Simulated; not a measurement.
## Si2WN4 (MoSi2N4 type monolayer): the gap up the ladder of methods

Aim: the gap of Si2WN4 (MoSi2N4 type monolayer) at several levels of theory on one structure, with the time that each takes.

Main program and level: unnamed code; density functionals, hybrids and G0W0, plane waves, PAW.

### 1. The structure

The cell holds 7 atoms: 1 W, 4 N and 2 Si. Its edges and angles: a = 2.883 Å, b = 2.883 Å, c = 37.100 Å, α = 90.0°, β = 90.0°, γ = 120.0°. It derives from N4Si2W1. Vacuum lies along c.

The structure was relaxed with PBEsol-D3(BJ). At the settings of the band run the largest force is still 0.08 eV/Å. The runs that relaxed it are not among those shown. Spin-orbit coupling is left out unless a step names it. The Coulomb interaction is cut off across the vacuum.

The logs state that the PAW files were generated under PBE.

### 2. PBEsol on the 9×9×1 mesh

Levels along a band path and on the mesh show where this functional puts the band edges.

This step: DFT, PBEsol, plane waves, PAW; PAW set soft_1.

input.yaml reads:

```yaml
crystal:
  lattice:
    - [2.8833109625, 0.0, 0.0]
    - [-1.4416554812, 2.4970205405, 0.0]
    - [0.0, 0.0, 37.1]
  atoms:
    - { symbol: W, position: [0.0, 0.0, 0.5] }
    - { symbol: "N", position: [0.3333333333, 0.6666666667, 0.5334937754] }
    - { symbol: "N", position: [0.3333333333, 0.6666666667, 0.4665062246] }
    - { symbol: Si, position: [0.3333333333, 0.6666666667, 0.5802640851] }
    - { symbol: Si, position: [0.3333333333, 0.6666666667, 0.4197359149] }
    - { symbol: "N", position: [0.6666666667, 0.3333333333, 0.5939483431] }
    - { symbol: "N", position: [0.6666666667, 0.3333333333, 0.4060516569] }
  periodic: [true, true, false]
kpoints:
  mp_grid: { grid: [9, 9, 1] }
  band_path:
    path:
      - [0, 0, 0]
      - [0.5, 0, 0]
      - [0.3333333333333, 0.3333333333333, 0]
      - [0, 0, 0]
    npoints: 10
hamiltonian:
  xc: pbesol
  pseudopotentials: { kind: paw, paw: { folder: soft_1 }, xc_functional: pbe }
scf:
  occupations: { method: fermi_dirac, width: 0.02 }
  n_extra_bands: 6
output:
  eigenvalues: true
  forces: true
  stress: true
  write_density: true
  write_potential: true
  elf: true
  volumetric_format: npy
```

On the command line:

```sh
> dft run input.yaml --threads 2 --pin off --max-ram 92160MiB --backend cuda --events-out ev --progress --plain --runs-dir out --devices 1 --max-vram 13GiB
```

Numbers of over 12 decimals in the logs are rounded to 6 here.

Output:

```text
scf.n_extra_bands = 6 over 21 filled bands (N_el = 42.0): the run solves 27 bands
GPUs: using 1 of 1 available (devices: 1).
Engine: dft, x86_64-unknown-linux-gnu
Pseudopotentials: kind: paw
Pseudopotential: W, paw, valence charge 14, recommended cutoff 420 eV (normal), soft_1/W.paw
Pseudopotential: N, paw, valence charge 5, recommended cutoff 420 eV (normal), soft_1/N.paw
Pseudopotential: Si, paw, valence charge 4, recommended cutoff 420 eV (normal), soft_1/Si.paw
Functional definition: PBEsol
  exchange = pbesol_x
  correlation = pbesol_c
device memory: the entry about to start is reckoned to put 2.0 GiB on a device that reports 38.7 GiB free (of which the cap on the GPU budget leaves the run 13.0 GiB)
GPU FFT provider: cuFFT
GPU libraries: cuBLAS 13.8.2, cuFFT 12.4.0, cuSOLVER 12.3.4
Crystal: 7 atoms, lattice volume = 267.108 Å³
Basis set: ecut = 420 eV, 5223 PW (Γ), exchange–correlation on 40×40×500 points (8 copies of the dense FFT grid, shifted against one another)
Bands: 27, of which v1, the nominal top of the filled ones, is band 21 counted from 1 (20 counted from 0)
Symmetry: 12 space group operations
Space group: P-6m2 (ITA 187), of the structure as read, at distance tolerance 6.4e-5 Å
k-points: 12 of 81 (time reversal used)
Non-local potential: W, projectors of the file, l = 0: 3, l = 1: 2, l = 2: 2, l = 3: 1
Non-local potential: N, projectors of the file, l = 0: 2, l = 1: 2, l = 2: 1
Non-local potential: Si, projectors of the file, l = 0: 2, l = 1: 2, l = 2: 1
PAW form: soft (Blöchl's): semilocal exchange-correlation on the pseudo side does not see the compensation charge
PAW frozen core: W, regenerated for the run's functional, and the local potential with it (the file was generated under x = pbe(κ = 0.804, μ = 0.219515), c = pbe(β = 0.066725))
PAW frozen core: N, regenerated for the run's functional, and the local potential with it (the file was generated under x = pbe(κ = 0.804, μ = 0.219515), c = pbe(β = 0.066725))
PAW frozen core: Si, regenerated for the run's functional, and the local potential with it (the file was generated under x = pbe(κ = 0.804, μ = 0.219515), c = pbe(β = 0.066725))
PAW one-centre angular grid: W, 590 points (default); XC on 64 Gauss nodes
PAW one-centre angular grid: N, 110 points (default); XC on 64 Gauss nodes
PAW one-centre angular grid: Si, 110 points (default); XC on 64 Gauss nodes
Initial density: superposition of atomic densities (neutral atoms: chi_scale 0, normalization atom)
Initial wavefunctions: pseudopotential atomic-orbital guess
GPU buffer pool allocated for 100000 grid points (all kernels)
GPU transforms: local potential and band sums: pruned to the plane-wave sphere, on 20×20×250
Functional: x = pbesol(κ = 0.804, μ = 0.123457), c = pbesol(β = 0.046)
SCF iter   1: F=—  HF=-13029.084646 eV  |F-HF|=—  |Δ(HF+E_count)|=         —  Δρ=9.04e-2  dr2=2.38e1  ethr=3.10e-3  ⟨swp⟩=15.5  Hψ=3098  notcnv=0
preconditioner: auto → Resta (q_TF=auto, 2.004 Å⁻¹)  ε∞=2.0  [insulator: Δε(μ)=2.424 eV  Ē_g=13.442 eV  σ=0.020 eV  W_gap=1.00  n_scr=22 (ndim 8)  ℏωp=13.2 eV  f_vac=0.710  D(μ)=0.00/eV (n_scr^D=0)  ε∞_Penn≈2.0  vacuum switching on, ρ_ref=1.3e-2 e/Å³]
SCF iter   2: F=—  HF=-13023.004181 eV  |F-HF|=—  |Δ(HF+E_count)|=    6.08e0  Δρ=4.05e-2  dr2=4.87e0  ethr=3.10e-3  ⟨swp⟩=5.8  Hψ=1345  notcnv=0  defer=24
SCF iter   3: F=—  HF=-13022.185078 eV  |F-HF|=—  |Δ(HF+E_count)|=   8.19e-1  Δρ=1.64e-2  dr2=5.84e-1  ethr=3.10e-3  ⟨swp⟩=5.5  Hψ=929  notcnv=0  defer=12
SCF iter   4: F=—  HF=-13022.079223 eV  |F-HF|=—  |Δ(HF+E_count)|=   1.06e-1  Δρ=7.36e-3  dr2=8.09e-2  ethr=1.39e-3  ⟨swp⟩=3.2  Hψ=602  notcnv=0  defer=12
SCF iter   5: F=—  HF=-13022.074637 eV  |F-HF|=—  |Δ(HF+E_count)|=   4.59e-3  Δρ=1.18e-3  dr2=7.87e-3  ethr=1.93e-4  ⟨swp⟩=4.2  Hψ=747  notcnv=0  defer=12
SCF iter   6: F=—  HF=-13022.073716 eV  |F-HF|=—  |Δ(HF+E_count)|=   9.21e-4  Δρ=2.72e-4  dr2=3.03e-4  ethr=1.87e-5  ⟨swp⟩=4.8  Hψ=849  notcnv=0  defer=12
SCF iter   7: F=—  HF=-13022.073596 eV  |F-HF|=—  |Δ(HF+E_count)|=   1.19e-4  Δρ=8.62e-5  dr2=2.99e-5  ethr=7.20e-7  ⟨swp⟩=3.4  Hψ=746  notcnv=0  defer=12
SCF iter   8: F=—  HF=-13022.073619 eV  |F-HF|=—  |Δ(HF+E_count)|=   2.27e-5  Δρ=7.32e-5  dr2=1.63e-5  ethr=7.13e-8  ⟨swp⟩=3.5  Hψ=768  notcnv=0  defer=12
SCF iter   9: F=—  HF=-13022.073616 eV  |F-HF|=—  |Δ(HF+E_count)|=   2.97e-6  Δρ=1.64e-5  dr2=1.04e-6  ethr=3.89e-8  ⟨swp⟩=3.0  Hψ=613  notcnv=0  defer=12
SCF iter  10: F=-13022.073616 eV  HF=-13022.073616 eV  |F-HF|=1.00e-8  |Δ(HF+E_count)|=   6.73e-8  Δρ=3.43e-6  dr2=2.71e-8  ethr=2.38e-10  ⟨swp⟩=30.2  Hψ=5075  notcnv=0
SCF 1 converged in 10 iterations: F = -13022.073616 eV  dr2 = 2.71e-8
[...]
device memory: the entry about to start is reckoned to put 2.3 GiB on a device that reports 38.5 GiB free (of which the cap on the GPU budget leaves the run 13.0 GiB)
NSCF: frozen V_eff on 31 k-points, pencils in batches of 32, up to order 120
WARN: The output density's exchange-correlation potential varies sharply where the density is thin. Do not read a vacuum level from v_tot or v_xc, or from such a field of the output density. On a cell that repeats whose density bears no net charge and no dipole along the vacuum's axis use v_es (v_loc + v_h of the components); under efield.dipole_correction with no amplitude use v_es + v_field, which holds any externa [...]
SCF converged after 10 iterations
Free energy (F): -13022.073616 eV
Harris-Foulkes:  -13022.073616 eV  (|F-HF|=1.00e-8)
Internal energy: -13022.073616 eV  (E = F + TS)
E sigma→0 (E₀):  -13022.073616 eV
Fermi energy:    -4.140623 eV
--- Per-component energies (eV) ---
  E_band       = -865.017187
  E_kinetic    = 1038.000190
  E_local      = -149350.300662  (includes V_loc(G=0)·N_el)
  E_nonlocal   = 160.198578
  E_hartree    = 74085.442894
  E_xc         = -618.724067
  E_vxc        = -633.726454  (∫ρ·V_xc dr)
  E_paw        = -9940.938781  (= ΣΔE_a)
  E_vpaw       = -250.081451  (= ΣTr[D̂ρ^β])
  E_aug_tail   = 0.003617  (compensation charges beyond the density's cutoff)
  E_ewald      = 71603.847242
  E_core_change = 0.397374  (= ΣΔE_core)
  E_smearing   = -0.000000  (= −TS)
  E_closure    = -0.000000  (closes the sum)
  Σ components = -13022.073616   (vs F -13022.073616, Δ=0.00e0)
--- Forces (eV/Å), atoms counted from 1 ---
  atom   1  W      0.00000000     0.00000000     0.00000000
  atom   2  N      0.00000000    -0.00000000     0.01980550
  atom   3  N      0.00000000    -0.00000000    -0.01980550
  atom   4  Si     0.00000000    -0.00000000     0.08381616
  atom   5  Si     0.00000000    -0.00000000    -0.08381616
  atom   6  N      0.00000000     0.00000000     0.03720853
  atom   7  N     -0.00000000     0.00000000    -0.03720853
  max |Σ_I F_I| component: 4.39e-16 eV/Å
--- 2D stress c σ (N/m, compression-positive) ---
        3.303405      -0.000000       0.000000
       -0.000000       3.303405       0.000000
        0.000000       0.000000       0.000000
  P = ½ c Tr σ = 3.3034 N/m
--- Band table (eV; the first three rows and the last of 12) ---
  k-point 0: bands = [... 17 lower, -8.0480, -8.0480, -7.8795, -5.1797, -2.2184, -2.2184, -1.5496 (-1.5496°), -1.5496 (-1.5496°), ... 2 higher]
  k-point 1: bands = [... 17 lower, -8.3331, -8.2931, -7.6906, -5.4739, -2.4255, -2.2156, -1.7120, -1.1843 (-1.1843°), ... 2 higher]
  k-point 2: bands = [... 17 lower, -8.8167, -8.6903, -7.7975, -6.2933, -2.2521, -2.1170, -1.5269, -0.4052, ... 2 higher]
  k-point 11: bands = [... 17 lower, -8.7035, -8.0503, -7.7521, -5.5258, -3.0877, -0.3877, -0.2161, 0.0349, ... 2 higher]
  ° read free of the cell's end (the report's vacuum.weakly_bound_levels)
```

Wall time 9.7 s (1 × NVIDIA H100 80GB HBM3 (shared by 6 runs) with 2 threads of AMD EPYC 7R13 (Zen 3), shared host); peak memory 0.99 GiB.

Numbers from this step:

```
filled bands                    : 21
gap                             : 2.092 eV
valence top at                  : Γ
conduction bottom at            : K
least direct gap                : 2.438 eV
cell height                     : 37.1 Å
thickness between outer atoms   : 6.971 Å
ionisation potential (top face) : 5.180 eV
electron affinity (top face)    : 3.088 eV
```

Over mesh and path the gap is 2.092 eV, from k = Γ to k = (0.333, 0.333, 0.000). The least direct gap found is 2.438 eV, at k = (0.333, 0.333, 0.000). The program's warnings for this run: xc potential rough in thin density.

### 3. PBEsol+SOC on the 9×9×1 mesh

This run has two-component orbitals with spin-orbit coupling.

This step: DFT, PBEsol with spin-orbit coupling, plane waves, PAW; PAW set soft_1.

Changes to input.yaml since step 2:

```diff
@@ -17,14 +17,13 @@
   band_path:
-    path:
-      - [0, 0, 0]
-      - [0.5, 0, 0]
-      - [0.3333333333333, 0.3333333333333, 0]
-      - [0, 0, 0]
-    npoints: 10
+    path: [[0.0, 0.0, 0.0], [0.5, 0.0, 0.0], [0.3333333333, 0.3333333333, 0.0]]
+    npoints: 1
 hamiltonian:
   xc: pbesol
-  pseudopotentials: { kind: paw, paw: { folder: soft_1 }, xc_functional: pbe }
+  pseudopotentials: { kind: paw_fr, paw: { folder: soft_1 }, xc_functional: pbe }
 scf:
-  occupations: { method: fermi_dirac, width: 0.02 }
-  n_extra_bands: 6
+  occupations: { method: fixed }
+  n_extra_bands: 12
+magnetization:
+  noncollinear: true
+  spin_orbit: true
 output:
@@ -33,5 +32 @@
   stress: true
-  write_density: true
-  write_potential: true
-  elf: true
-  volumetric_format: npy
```

Output:

```text
[...]
GPUs: using 1 of 1 available (devices: 1).
[...]
non-collinear run that drives no moment, with spin-orbit: no starting moment large enough to seed its density (crystal.atoms[].spin), no starting occupations that ask for one, no magnetisation constraint and no magnetic field, so the semilocal B_xc is pinned to zero
[...]
GPU FFT provider: cuFFT
GPU libraries: cuBLAS 13.8.2, cuFFT 12.4.0, cuSOLVER 12.3.4
Crystal: 7 atoms, lattice volume = 267.108 Å³
Basis set: ecut = 420 eV, 5223 PW (Γ), exchange–correlation on 40×40×500 points (8 copies of the dense FFT grid, shifted against one another)
Bands: 54, of which v1, the nominal top of the filled ones, is band 42 counted from 1 (41 counted from 0)
Symmetry: 12 space group operations + 12 with time reversal
[...]
k-points: 12 of 81 (time reversal used)
[...]
atom   5  Si     0.00000000    -0.00000000    -0.08066653
  atom   6  N      0.00000000     0.00000000     0.03777098
  atom   7  N      0.00000000     0.00000000    -0.03777098
  max |Σ_I F_I| component: 4.19e-16 eV/Å
--- 2D stress c σ (N/m, compression-positive) ---
        3.204059      -0.000000       0.000000
       -0.000000       3.204059       0.000000
        0.000000       0.000000       0.000000
  P = ½ c Tr σ = 3.2041 N/m
--- Band table (eV; the first three rows and the last of 12) ---
  k-point 0: bands = [... 38 lower, -7.8828, -7.8828, -5.1791, -5.1791, -2.4017, -2.4017, -2.0557, -2.0557, ... 8 higher]
  k-point 1: bands = [... 38 lower, -7.6943, -7.6943, -5.4702, -5.4702, -2.5229, -2.5229, -2.1461, -2.1461, ... 8 higher]
  k-point 2: bands = [... 38 lower, -7.7964, -7.7964, -6.2819, -6.2819, -2.3691, -2.3691, -2.0385, -2.0385, ... 8 higher]
  k-point 11: bands = [... 38 lower, -7.7878, -7.6918, -5.7176, -5.3198, -3.1014, -3.0934, -0.7003, -0.2389, ... 8 higher]
  ° read free of the cell's end (the report's vacuum.weakly_bound_levels)
[key lines of the parts left out:]
SCF converged after 10 iterations
Magnetization: |M| = 0.0000 μB,  M = (+0.0000, +0.0000, +0.0000) μB
Free energy (F): -13046.204616 eV
Fermi energy:    -5.179129 eV
```

It took 10 s on 1 × NVIDIA H100 80GB HBM3 (shared by 6 runs) with 2 threads; peak memory 1 GiB; 11 s of CPU time.

Numbers from this step:

* gap: 2.078 eV
* valence top at: Γ
* conduction bottom at: K
* least direct gap: 2.218 eV
* cell height: 37.1 Å
* thickness between outer atoms: 6.971 Å
* ionisation potential (top face): 5.179 eV
* electron affinity (top face): 3.101 eV

Over mesh and listed points the gap is 2.078 eV, from k = Γ to k = (0.333, 0.333, 0.000). The least direct gap found is 2.218 eV, at k = (0.333, 0.333, 0.000). PBEsol+SOC against PBEsol: 2.078 − 2.092 = −0.014 eV, with the same mesh, set of files (read in its fully relativistic form for the spin-orbit run) and cutoff, and both edges at the same k points. The spin-orbit run sees mesh and listed points alone, so its gap is an upper bound: the coupling can move an edge off these points, the more so as this crystal has no centre of inversion, and the change over the zone, its sign included where it is small, is not known.

### 4. HSE06 on the 9×9×1 mesh

HSE06 mixes in a quarter of exact exchange at short range.

This step: DFT, HSE06, plane waves, PAW; PAW set soft_1.

Changes to input.yaml since step 3:

```diff
@@ -20,13 +20,8 @@
 hamiltonian:
-  xc: pbesol
-  pseudopotentials: { kind: paw_fr, paw: { folder: soft_1 }, xc_functional: pbe }
+  xc: hse06
+  pseudopotentials: { kind: paw, paw: { folder: soft_1 } }
 scf:
   occupations: { method: fixed }
-  n_extra_bands: 12
-magnetization:
-  noncollinear: true
-  spin_orbit: true
+  n_extra_bands: 6
 output:
   eigenvalues: true
-  forces: true
-  stress: true
```

Output:

```text
[...]
GPUs: using 1 of 1 available (devices: 1).
[...]
davidson cushion auto → on  (no smearing: the cushion is to keep the highest requested band from converging to the state above it; pin scf.eigensolver.cushion to override)
[...]
GPU FFT provider: cuFFT
GPU libraries: cuBLAS 13.8.2, cuFFT 12.4.0, cuSOLVER 12.3.4
Crystal: 7 atoms, lattice volume = 267.108 Å³
Basis set: ecut = 420 eV, 5223 PW (Γ)
[...]
k-point 0: bands = [... 17 lower, -8.8461, -8.8461, -8.7709, -5.5956, -1.8000, -1.8000, -0.9446, -0.9446, ... 2 higher]
  k-point 1: bands = [... 17 lower, -9.1925, -9.1140, -8.5689, -5.9399, -1.9973, -1.8002, -1.1216, -0.5504, ... 2 higher]
  k-point 2: bands = [... 17 lower, -9.7025, -9.5952, -8.6948, -6.8283, -1.8279, -1.6948, -0.9032, 0.2950, ... 2 higher]
  k-point 11: bands = [... 17 lower, -9.6220, -9.0297, -8.6810, -5.9399, -2.9113, 0.2439, 0.5341, 0.8109, ... 2 higher]
  the weakly bound empty levels are not read free of the cell's end (exact_exchange)
[key lines of the parts left out:]
Free energy (F): -13201.826519 eV
Fermi energy:    -5.595563 eV
```

Elapsed: 28 s, on 1 × NVIDIA H100 80GB HBM3 (shared by 6 runs) with 2 threads; peak memory 1.8 GiB; 37 s of CPU time.

Numbers from this step:

```
gap                             : 2.684 eV
valence top at                  : Γ
conduction bottom at            : K
least direct gap                : 3.029 eV
ionisation potential (top face) : 5.596 eV
electron affinity (top face)    : 2.911 eV
exact-exchange fraction         : 0.25
```

Over mesh and listed points the gap is 2.684 eV, from k = Γ to k = (0.333, 0.333, 0.000). The least direct gap found is 3.029 eV, at k = (0.333, 0.333, 0.000). HSE06 against PBEsol: 2.684 − 2.092 = +0.592 eV, with the same mesh, files and cutoff, and both edges at the same k points.

(Part 1 of 2 ends here.)

[Paths, hosts, dates, memory and timing lines, banners, echoed tables and standing remarks are left out of the program output.]

[Logs are printed without paths, hosts, clocks, repeated set-up lines and the standing remarks that a program may print on its own settings, such as how far it seeks lower states.]

[Runs of the session that timed out or met a known fault of the program may be left out.]

[Cells called generated may have been cut or substituted from an entry of the Crystallography Open Database or the Materials Project.]

[Hosts, paths, dates, database ids (printed as entryN), source tags and the programs' standing remarks are cut or masked in the printed files.]
